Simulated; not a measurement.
# Electron–phonon scattering in LaGaB in the AlB2 type

The plan: relax LaGaB in the AlB2 type, check its phonons, and, if the lattice is stable, compute its Eliashberg function and ρ(T).

Program: an electronic-structure code. Level of theory: DFT PBE, scalar-relativistic, plane waves, PAW; PAW set soft_1. Results are calculated unless marked as measured.

The structure was built from a prototype and need not be the compound's stable phase.

**1. Set-up**

The structure is hexagonal, space group P-6m2 (No. 187). The conventional cell has a = 4.119 Å, b = 4.119 Å, c = 4.325 Å, α = 90.00°, β = 90.00°, γ = 120.00°. Nearest to La lie 6 B at 3.21 Å and 6 Ga at 3.21 Å. Nearest to B lie 3 Ga at 2.38 Å and 6 La at 3.21 Å. Nearest to Ga lie 3 B at 2.38 Å and 6 La at 3.21 Å. Farther neighbours are not listed.

**2. Rough relaxation**

Large forces or a large pressure at the start call for a first relaxation with loose thresholds.

Contents of input.yaml:

```yaml
crystal:
  lattice:
    - [4.11948, 0.0, 0.0]
    - [-2.05974, 3.56758, 0.0]
    - [0.0, 0.0, 4.32546]
  atoms:
    - { symbol: La, position: [0.0, 0.0, 0.0] }
    - { symbol: B, position: [0.33333333, 0.66666667, 0.5] }
    - { symbol: Ga, position: [0.66666667, 0.33333333, 0.5] }
kpoints:
  mp_grid: { grid: [6, 6, 6] }
hamiltonian:
  xc: pbe
  pseudopotentials: { kind: paw, paw: { folder: soft_1 } }
scf:
  occupations: { method: gaussian, width: 0.1 }
output:
  forces: true
  stress: true
  eigenvalues: true
relax:
  adjacent_minimum: "off"
  f_tol: 0.05
  max_steps: 80
  cell: { stress_tol: 0.5 }
```

Run with:

```bash
dft run input.yaml --threads 4 --pin off --max-ram 12288MiB --backend cpu --events-out ev --progress --plain --runs-dir out
```

Numbers of over 12 decimals in the logs are rounded to 6 here.

The program printed:

```text
The last accepted step is kept in <dir> (removed where the run ends without a failure and the disk answers)
Engine: dft, aarch64-unknown-linux-gnu
Pseudopotentials: kind: paw
Pseudopotential: La, paw, valence charge 11, recommended cutoff 420 eV (normal), soft_1/La.paw
Pseudopotential: B, paw, valence charge 3, recommended cutoff 420 eV (normal), soft_1/B.paw
Pseudopotential: Ga, paw, valence charge 13, recommended cutoff 420 eV (normal), soft_1/Ga.paw
Functional definition: PBE
  parameter kappa = 0.804
  parameter beta = 0.066725
  exchange = pbe_x(kappa = kappa, mu = beta*pi^2/3)
  correlation = pbe_c(beta = beta)
Crystal: 3 atoms, lattice volume = 63.569 Å³
Basis set: ecut = 420 eV, 1203 PW (Γ), exchange–correlation on 60×60×60 points (8 copies of the dense FFT grid, shifted against one another)
Bands: 18, of which v1, the nominal top of the filled ones, is band 14 counted from 1 (13 counted from 0)
Symmetry: 12 space group operations
Space group: P-6m2 (ITA 187), of the structure as read, at distance tolerance 4.0e-5 Å
k-points: 28 of 216 (time reversal used)
Non-local potential: La, projectors of the file, l = 0: 3, l = 1: 2, l = 2: 2, l = 3: 3
Non-local potential: B, projectors of the file, l = 0: 2, l = 1: 2, l = 2: 1
Non-local potential: Ga, projectors of the file, l = 0: 2, l = 1: 2, l = 2: 3, l = 3: 1
PAW form: soft (Blöchl's): semilocal exchange-correlation on the pseudo side does not see the compensation charge
PAW one-centre angular grid: La, 590 points (default); XC on 64 Gauss nodes
PAW one-centre angular grid: B, 110 points (default); XC on 64 Gauss nodes
PAW one-centre angular grid: Ga, 590 points (default); XC on 64 Gauss nodes
Initial density: superposition of atomic densities (chi_scale 0.1, normalization cell, long waves kept (reshape's long-wave potential 0.00 eV rms))
Initial wavefunctions: pseudopotential atomic-orbital guess
Functional: x = pbe(κ = 0.804, μ = 0.219515), c = pbe(β = 0.066725)
SCF iter   1: F=—  HF=-10190.384421 eV  |F-HF|=—  |Δ(HF+E_count)|=         —  Δρ=4.16e-2  dr2=1.75e0  ethr=3.10e-3  ⟨swp⟩=4.2  Hψ=2032  notcnv=0
preconditioner: auto → Kerker (q_TF=auto, 2.365 Å⁻¹)  [metal: Δε(μ)=0.038 eV  Ē_g=11.093 eV  σ=0.100 eV  W_gap=0.21  n_scr=20 (ndim 8)  ℏωp=23.3 eV  f_vac=0.000  D(μ)=2.26/eV (n_scr^D=20)]
SCF iter   2: F=—  HF=-10189.923619 eV  |F-HF|=—  |Δ(HF+E_count)|=   4.61e-1  Δρ=2.00e-2  dr2=2.67e-1  ethr=3.10e-3  ⟨swp⟩=2.5  Hψ=1135  notcnv=0  defer=7
preconditioner: auto → Resta (q_TF=auto, 2.365 Å⁻¹)  ε∞=4.7  [insulator: Δε(μ)=0.113 eV  Ē_g=12.050 eV  σ=0.100 eV  W_gap=0.57  n_scr=20 (ndim 8)  ℏωp=23.3 eV  f_vac=0.000  D(μ)=2.21/eV (n_scr^D=20)  ε∞_Penn≈4.7]
SCF iter   3: F=—  HF=-10189.855806 eV  |F-HF|=—  |Δ(HF+E_count)|=   6.78e-2  Δρ=1.01e-2  dr2=7.77e-2  ethr=9.88e-4  ⟨swp⟩=2.0  Hψ=883  notcnv=0  defer=7
SCF iter   4: F=—  HF=-10189.852357 eV  |F-HF|=—  |Δ(HF+E_count)|=   3.45e-3  Δρ=3.53e-3  dr2=4.47e-3  ethr=2.88e-4  ⟨swp⟩=2.2  Hψ=892  notcnv=0  defer=7
SCF iter   5: F=—  HF=-10189.855272 eV  |F-HF|=—  |Δ(HF+E_count)|=   2.92e-3  Δρ=1.21e-3  dr2=7.90e-4  ethr=1.65e-5  ⟨swp⟩=2.0  Hψ=897  notcnv=0  defer=7
SCF iter   6: F=—  HF=-10189.855151 eV  |F-HF|=—  |Δ(HF+E_count)|=   1.21e-4  Δρ=1.57e-4  dr2=1.92e-5  ethr=2.93e-6  ⟨swp⟩=2.0  Hψ=637  notcnv=0  defer=7
SCF iter   7: F=—  HF=-10189.855152 eV  |F-HF|=—  |Δ(HF+E_count)|=   1.02e-6  Δρ=6.78e-5  dr2=2.79e-6  ethr=7.12e-8  ⟨swp⟩=2.0  Hψ=829  notcnv=0  defer=7
SCF iter   8: F=-10189.855154 eV  HF=-10189.855154 eV  |F-HF|=3.23e-8  |Δ(HF+E_count)|=   1.77e-6  Δρ=1.06e-5  dr2=7.82e-8  ethr=3.70e-10  ⟨swp⟩=6.1  Hψ=2902  notcnv=0
SCF 1 converged in 8 iterations: F = -10189.855154 eV  dr2 = 7.82e-8
  greatest PAW one-centre occupation: 0.994 electrons in one spin orbital (limit 2), on the Ga atom at site 2 (counted from 0), in its partial waves of l = 2
relax step   1: F+E_penalty+E_count = -10189.85515361 eV  Δ(F+E_penalty+E_count) = +0.000e0 eV  max|allowed force component| = 1.203e-16 eV/Å  Δτ_max = 0.0000 Å  P = -8.165 GPa  Ω = 63.569 Å³  (8 SCF iters, dr2 threshold 1.00e-7 eV, accepted)
Crystal: 3 atoms, lattice volume = 57.250 Å³
Basis set: ecut = 420 eV, 1143 PW (Γ), exchange–correlation on 60×60×60 points (8 copies of the dense FFT grid, shifted against one another)
Initial density: handed on by an earlier stage of this run
Initial wavefunctions: those handed on with the density
iter 1 solved again at ethr=2.75e-4 eV; its pass at ethr=3.10e-3 eV (dr2=7.43e-2 eV) is discarded
SCF iter   1: F=—  HF=-10190.153270 eV  |F-HF|=—  |Δ(HF+E_count)|=         —  Δρ=8.57e-3  dr2=7.51e-2  ethr=2.75e-4  ⟨swp⟩=1.1  Hψ=4345  notcnv=0
preconditioner: auto → Kerker (q_TF=auto, 2.407 Å⁻¹)  [metal: Δε(μ)=0.012 eV  Ē_g=12.607 eV  σ=0.100 eV  W_gap=0.07  n_scr=20 (ndim 8)  ℏωp=24.5 eV  f_vac=0.000  D(μ)=3.18/eV (n_scr^D=22)]
SCF iter   2: F=—  HF=-10190.136716 eV  |F-HF|=—  |Δ(HF+E_count)|=   1.66e-2  Δρ=3.48e-3  dr2=9.73e-3  ethr=2.75e-4  ⟨swp⟩=2.1  Hψ=729  notcnv=0
SCF iter   3: F=—  HF=-10190.134356 eV  |F-HF|=—  |Δ(HF+E_count)|=   2.36e-3  Δρ=1.33e-3  dr2=9.74e-4  ethr=3.60e-5  ⟨swp⟩=2.0  Hψ=766  notcnv=0
SCF iter   4: F=—  HF=-10190.134051 eV  |F-HF|=—  |Δ(HF+E_count)|=   3.06e-4  Δρ=6.54e-4  dr2=1.87e-4  ethr=3.61e-6  ⟨swp⟩=2.0  Hψ=759  notcnv=0
SCF iter   5: F=—  HF=-10190.134078 eV  |F-HF|=—  |Δ(HF+E_count)|=   2.72e-5  Δρ=1.63e-4  dr2=1.45e-5  ethr=6.91e-7  ⟨swp⟩=2.0  Hψ=776  notcnv=0
SCF iter   6: F=—  HF=-10190.134079 eV  |F-HF|=—  |Δ(HF+E_count)|=   1.40e-6  Δρ=3.57e-5  dr2=1.03e-6  ethr=5.36e-8  ⟨swp⟩=2.2  Hψ=882  notcnv=0
SCF iter   7: F=-10190.134079 eV  HF=-10190.134079 eV  |F-HF|=1.95e-9  |Δ(HF+E_count)|=   2.44e-7  Δρ=9.54e-6  dr2=5.78e-8  ethr=1.11e-9  ⟨swp⟩=7.1  Hψ=2776  notcnv=0
SCF 2 converged in 7 iterations: F = -10190.134079 eV  dr2 = 5.78e-8
relax step   2: F+E_penalty+E_count = -10190.13407940 eV  Δ(F+E_penalty+E_count) = -2.789e-1 eV  max|allowed force component| = 7.093e-17 eV/Å  Δτ_max = 0.0000 Å  P = -0.775 GPa  Ω = 57.250 Å³  energy of the carried Pulay correction = +1.514e-3 eV  (7 SCF iters, dr2 threshold 3.00e-7 eV, accepted)
Crystal: 3 atoms, lattice volume = 56.585 Å³
Basis set: ecut = 420 eV, 1131 PW (Γ), exchange–correlation on 60×60×60 points (8 copies of the dense FFT grid, shifted against one another)
iter 1 solved again at ethr=6.57e-5 eV; its pass at ethr=3.10e-3 eV (dr2=1.77e-2 eV) is discarded
SCF iter   1: F=—  HF=-10190.173386 eV  |F-HF|=—  |Δ(HF+E_count)|=         —  Δρ=4.70e-3  dr2=1.75e-2  ethr=6.57e-5  ⟨swp⟩=2.0  Hψ=4863  notcnv=0
preconditioner: auto → Kerker (q_TF=auto, 2.412 Å⁻¹)  [metal: Δε(μ)=0.019 eV  Ē_g=12.614 eV  σ=0.100 eV  W_gap=0.11  n_scr=20 (ndim 8)  ℏωp=24.7 eV  f_vac=0.000  D(μ)=2.81/eV (n_scr^D=22)]
SCF iter   2: F=—  HF=-10190.170089 eV  |F-HF|=—  |Δ(HF+E_count)|=   3.30e-3  Δρ=2.34e-3  dr2=3.28e-3  ethr=6.48e-5  ⟨swp⟩=2.0  Hψ=698  notcnv=0
SCF iter   3: F=—  HF=-10190.169629 eV  |F-HF|=—  |Δ(HF+E_count)|=   4.60e-4  Δρ=9.71e-4  dr2=3.89e-4  ethr=1.22e-5  ⟨swp⟩=2.0  Hψ=764  notcnv=0
SCF iter   4: F=—  HF=-10190.169342 eV  |F-HF|=—  |Δ(HF+E_count)|=   2.87e-4  Δρ=4.29e-4  dr2=1.05e-4  ethr=1.44e-6  ⟨swp⟩=2.8  Hψ=1036  notcnv=0
SCF iter   5: F=—  HF=-10190.169335 eV  |F-HF|=—  |Δ(HF+E_count)|=   6.92e-6  Δρ=1.23e-4  dr2=8.16e-6  ethr=3.90e-7  ⟨swp⟩=2.8  Hψ=888  notcnv=0
SCF iter   6: F=—  HF=-10190.169332 eV  |F-HF|=—  |Δ(HF+E_count)|=   2.27e-6  Δρ=3.26e-5  dr2=8.31e-7  ethr=3.02e-8  ⟨swp⟩=2.1  Hψ=781  notcnv=0
SCF iter   7: F=-10190.169333 eV  HF=-10190.169333 eV  |F-HF|=8.80e-8  |Δ(HF+E_count)|=   1.99e-7  Δρ=9.22e-6  dr2=1.02e-7  ethr=1.11e-9  ⟨swp⟩=7.4  Hψ=2903  notcnv=0
SCF 3 converged in 7 iterations: F = -10190.169333 eV  dr2 = 1.02e-7
relax step   3: F+E_penalty+E_count = -10190.16933256 eV  Δ(F+E_penalty+E_count) = -3.525e-2 eV  max|allowed force component| = 1.688e-16 eV/Å  Δτ_max = 0.0000 Å  P = +0.138 GPa  Ω = 56.585 Å³  energy of the carried Pulay correction = +1.687e-3 eV  (7 SCF iters, dr2 threshold 3.00e-7 eV, accepted)
[...]
relax step   4: F+E_penalty+E_count = -10190.17469312 eV  Δ(F+E_penalty+E_count) = -5.361e-3 eV  max|allowed force component| = 6.862e-17 eV/Å  Δτ_max = 0.0000 Å  P = -0.062 GPa  Ω = 56.722 Å³  energy of the carried Pulay correction = +1.651e-3 eV  (6 SCF iters, dr2 threshold 3.00e-7 eV, accepted)
Basis set: ecut = 420 eV, 1119 PW (Γ), exchange–correlation on 54×54×60 points (8 copies of the dense FFT grid, shifted against one another)
Initial wavefunctions: pseudopotential atomic-orbital guess (no wavefunctions were taken with the density)
iter 1 solved again at ethr=9.19e-8 eV; its pass at ethr=3.10e-3 eV (dr2=2.48e-5 eV) is discarded
SCF iter   1: F=—  HF=-10190.173548 eV  |F-HF|=—  |Δ(HF+E_count)|=         —  Δρ=2.15e-4  dr2=3.42e-6  ethr=9.19e-8  ⟨swp⟩=3.0  Hψ=3734  notcnv=0
preconditioner: auto → Kerker (q_TF=auto, 2.411 Å⁻¹)  [metal: Δε(μ)=0.016 eV  Ē_g=12.617 eV  σ=0.100 eV  W_gap=0.09  n_scr=20 (ndim 8)  ℏωp=24.7 eV  f_vac=0.000  D(μ)=2.93/eV (n_scr^D=22)]
SCF iter   2: F=—  HF=-10190.173608 eV  |F-HF|=—  |Δ(HF+E_count)|=   6.02e-5  Δρ=1.43e-4  dr2=3.22e-6  ethr=1.27e-8  ⟨swp⟩=2.0  Hψ=644  notcnv=0
SCF iter   3: F=—  HF=-10190.173631 eV  |F-HF|=—  |Δ(HF+E_count)|=   2.32e-5  Δρ=1.98e-5  dr2=2.47e-8  ethr=1.19e-8  ⟨swp⟩=2.0  Hψ=696  notcnv=0
SCF iter   4: F=—  HF=-10190.173631 eV  |F-HF|=—  |Δ(HF+E_count)|=   3.17e-7  Δρ=7.06e-6  dr2=9.94e-9  ethr=1.11e-11  ⟨swp⟩=5.9  Hψ=2509  notcnv=0
SCF iter   5: F=-10190.173631 eV  HF=-10190.173631 eV  |F-HF|=2.96e-9  |Δ(HF+E_count)|=   1.05e-7  Δρ=1.66e-6  dr2=7.56e-10  ethr=1.11e-11  ⟨swp⟩=3.0  Hψ=2135  notcnv=0
SCF 5 converged in 5 iterations: F = -10190.173631 eV  dr2 = 7.56e-10
relax step   5: F+E_penalty+E_count = -10190.17363090 eV  Δ(F+E_penalty+E_count) = +1.062e-3 eV  max|allowed force component| = 7.016e-17 eV/Å  Δτ_max = 0.0000 Å  P = -0.076 GPa  Ω = 56.722 Å³  stress off target by 1.36e-1 GPa  SCF on the basis re-selected at this cell (its energy is not comparable with the rows above)  (5 SCF iters)
basis re-selected at this cell: Δ(F+E_penalty+E_count) = +1.062e-3 eV, ΔP = -0.014 GPa vs the last step (what re-selecting the basis moved, of the pressure what is left beyond the Pulay correction that the steps carried, after the strain that the cell walked since its last selection, with what the two solves' SCF thresholds leave and, on support functions, any second-order correction that the steps lacked; it is no measure of the basis error at this ecutwfc). The dense FFT grid was sized anew with the basis: this SCF ran on 27×27×30 points, the steps before it on 30×30×30, so part of this shift can come from that change (see relax.cell in the input reference). [rest of the remark cut]
SCF converged after 5 iterations
Free energy (F): -10190.173631 eV
Harris-Foulkes:  -10190.173631 eV  (|F-HF|=2.96e-9)
Internal energy: -10190.158958 eV  (E = F + TS)
E sigma→0 (E₀):  -10190.166294 eV
Entropy (-TS):   -0.014673 eV (-4.891 meV/atom)
Fermi energy:    11.134881 eV
--- Per-component energies (eV) ---
  E_band       = -25.567337
  E_kinetic    = 343.719729
  E_local      = -1741.098748  (includes V_loc(G=0)·N_el)
  E_nonlocal   = 1.676165
  E_hartree    = 1044.879915
  E_xc         = -239.066697
  E_vxc        = -239.753891  (∫ρ·V_xc dr)
  E_paw        = -7484.283006  (= ΣΔE_a)
  E_vpaw       = -479.870621  (= ΣTr[D̂ρ^β])
  E_aug_tail   = -0.000184  (compensation charges beyond the density's cutoff)
  E_ewald      = -2115.986132
  E_smearing   = -0.014673  (= −TS)
  E_closure    = 0.000000  (closes the sum)
  Σ components = -10190.173631   (vs F -10190.173631, Δ=0.00e0)
--- Forces (eV/Å), atoms counted from 1 ---
  atom   1  La    -0.00000000    -0.00000000     0.00000000
  atom   2  B      0.00000000    -0.00000000     0.00000000
  atom   3  Ga    -0.00000000     0.00000000     0.00000000
  max |Σ_I F_I| component: 1.23e-16 eV/Å
--- Stress (GPa, compression-positive) ---
       -0.135599       0.000000       0.000000
        0.000000      -0.135599       0.000000
        0.000000       0.000000       0.041757
  P = ⅓ Tr σ = -0.0765 GPa (-0.765 kbar)
--- Band table (eV; the first three rows and the last of 28) ---
  k-point 0: bands = [... 10 lower, 10.6385, 10.6744, 10.8179, 10.8179, 12.5674, 13.6114, 13.6114, 13.7582]
  k-point 1: bands = [... 10 lower, 9.4359, 10.9463, 10.9463, 11.6830, 12.6662, 13.5696, 13.5696, 13.7176]
  k-point 2: bands = [... 10 lower, 8.2309, 11.2617, 11.2617, 12.6007, 12.9484, 13.3965, 13.3965, 13.5579]
  k-point 27: bands = [... 10 lower, 4.8998, 9.1282, 10.8152, 11.0929, 13.5237, 13.7368, 13.7612, 13.8237]
--- Relaxed structure (4 steps of the walk, 4 accepted, 1 SCFs on fresh bases) ---
  F+E_penalty+E_count = -10190.17363090 eV   max|allowed force component| = 7.016e-17 eV/Å   (the final SCF, on the basis selected at the relaxed cell)
  cell:  # Å, volume = 56.7222 Å³
    - [3.836451, 0.0, 0.0]
    - [-1.918225, 3.322464, 0.0]
    - [0.0, 0.0, 4.450031]
  atoms:
    - { symbol: La, position: [0, 0, 0.0] }
    - { symbol: B, position: [0.333333, 0.666667, 0.5] }
    - { symbol: Ga, position: [0.666667, 0.333333, 0.5] }
```

It took 5.3 s on 4 threads of Arm Neoverse V2, shared host; peak memory 0.41 GiB; 19 s of CPU time.

Step by step:

```csv
step,energy less that of the first step (eV),largest force component (eV/Å),pressure (GPa),volume (Å³)
1,0.0000,0.0000,-8.17,63.57
2,-0.2789,0.0000,-0.78,57.25
3,-0.3142,0.0000,0.14,56.59
4,-0.3195,0.0000,-0.06,56.72
5*,-0.3185,0.0000,-0.08,56.72
```

Relaxation steps marked * repeat the geometry before them on a plane-wave basis chosen anew for their cell, so energy and pressure can jump there.

Forces are held to the 12 operations that the run works with; a distortion that breaks them can't arise in this run.

```csv
"conventional cell, symmetrised",before,after,change
a (Å),4.119,3.836,-6.9 %
b (Å),4.119,3.836,-6.9 %
c (Å),4.325,4.450,+2.9 %
volume (Å³/atom),21.19,18.91,-10.8 %
```

Final coordinates:

```
La B Ga
1.0
     3.83645    0.00000    0.00000
    -1.91823    3.32246    0.00000
     0.00000    0.00000    4.45003
La B Ga
1 1 1
Cartesian
  0.0000 0.0000 0.0000
  0.0000 2.2150 2.2250
  1.9182 1.1075 2.2250
```

This step gave:

```
pressure          : -0.07648 GPa
volume per atom   : 18.91 Å³/atom
metallic on mesh  : yes
gap on the k-mesh : 0 eV
```

The largest force is now zero by symmetry and the largest stress component 0.14 GPa.

**3. Relaxing cell and atoms**

Lattice constant and positions set the bands and the force constants, so the cell is relaxed first.

input.yaml, the sections that differ from step 2:

```yaml
crystal:
  lattice:
    - [3.8364506301, 0.0, 0.0]
    - [-1.918225315, 3.322463706, 0.0]
    - [0.0, 0.0, 4.4500314086]
  atoms:
    - { symbol: La, position: [0.0, 0.0, 0.0] }
    - { symbol: B, position: [0.3333333333, 0.6666666667, 0.5] }
    - { symbol: Ga, position: [0.6666666667, 0.3333333333, 0.5] }
kpoints:
  mp_grid: { grid: [9, 9, 8] }
relax:
  adjacent_minimum: "off"
  f_tol: 0.005
  max_steps: 80
  cell: { stress_tol: 0.05 }
# hamiltonian, scf, output: as in step 2
```

The program printed:

```text
[the first part of the log is left out]
  E_vxc        = -239.684153  (∫ρ·V_xc dr)
  E_paw        = -7484.333795  (= ΣΔE_a)
  E_vpaw       = -479.933748  (= ΣTr[D̂ρ^β])
  E_aug_tail   = -0.000191  (compensation charges beyond the density's cutoff)
  E_ewald      = -2115.172047
  E_smearing   = -0.012936  (= −TS)
  E_closure    = 0.000000  (closes the sum)
  Σ components = -10190.169516   (vs F -10190.169516, Δ=0.00e0)
[...]
--- Stress (GPa, compression-positive) ---
        0.002812       0.000000      -0.000000
        0.000000       0.002812      -0.000000
       -0.000000      -0.000000      -0.000565
  P = ⅓ Tr σ = 0.0017 GPa (0.017 kbar)
--- Band table (eV; the first three rows and the last of 60) ---
[...]
--- Relaxed structure (4 steps of the walk, 4 accepted, 2 SCFs on fresh bases) ---
[...]
cell:  # Å, volume = 56.8115 Å³
    - [3.847534, -2.895091515735584e-11, 0]
    - [-1.923767, 3.332062, 0]
    - [1.0692743782802724e-19, 0, 4.431397]
  atoms:
    - { symbol: La, position: [0, 0, 0] }
    - { symbol: B, position: [0.333333, 0.666667, 0.500000] }
    - { symbol: Ga, position: [0.666667, 0.333333, 0.500000] }
```

Run time: 11 s. Hardware: 4 threads; peak memory 0.45 GiB.

Relaxation path:

```
step  energy less that of the first step (eV)  largest force component (eV/Å)  pressure (GPa)  volume (Å³)
   1                                   0.0000                          0.0000            0.15        56.72
   2                                  -0.0006                          0.0000            0.31        56.61
   3                                  -0.0008                          0.0000            0.04        56.78
   4                                  -0.0008                          0.0000            0.04        56.78
   5                                  -0.0008                          0.0000            0.00        56.81
   6                                  -0.0008                          0.0000            0.00        56.81
```

The log counts 2 steps on a newly chosen plane-wave basis, not all of them marked here; energy and pressure can jump at such steps.

| conventional cell, symmetrised | before | after | change |
| --- | --- | --- | --- |
| a (Å) | 3.836 | 3.848 | +0.3 % |
| b (Å) | 3.836 | 3.848 | +0.3 % |
| c (Å) | 4.450 | 4.431 | -0.4 % |
| volume (Å³/atom) | 18.91 | 18.94 | +0.2 % |

Final coordinates:

```cif
data_structure
_symmetry_space_group_name_H-M 'P 1'
_symmetry_Int_Tables_number 1
_cell_length_a 3.8475
_cell_length_b 3.8475
_cell_length_c 4.4314
_cell_angle_alpha 90.000
_cell_angle_beta 90.000
_cell_angle_gamma 120.000
_cell_volume 56.81
loop_
_atom_site_label
_atom_site_type_symbol
_atom_site_fract_x
_atom_site_fract_y
_atom_site_fract_z
_atom_site_occupancy
La1 La 0.00000 0.00000 0.00000 1
B2 B 0.33333 0.66667 0.50000 1
Ga3 Ga 0.66667 0.33333 0.50000 1
```

Numbers from this step:

- pressure: 0.001686 GPa
- volume per atom: 18.94 Å³/atom

The largest force is now zero by symmetry and the largest stress component 0.0028 GPa.

[end of part 1 of 4]

[Logs are printed without paths, hosts, clocks, repeated set-up lines and the standing remarks that a program may print on its own settings, such as how far it seeks lower states.]

[Hosts, paths, dates, database ids (printed as entryN), source tags and the programs' standing remarks are cut or masked in the printed files.]
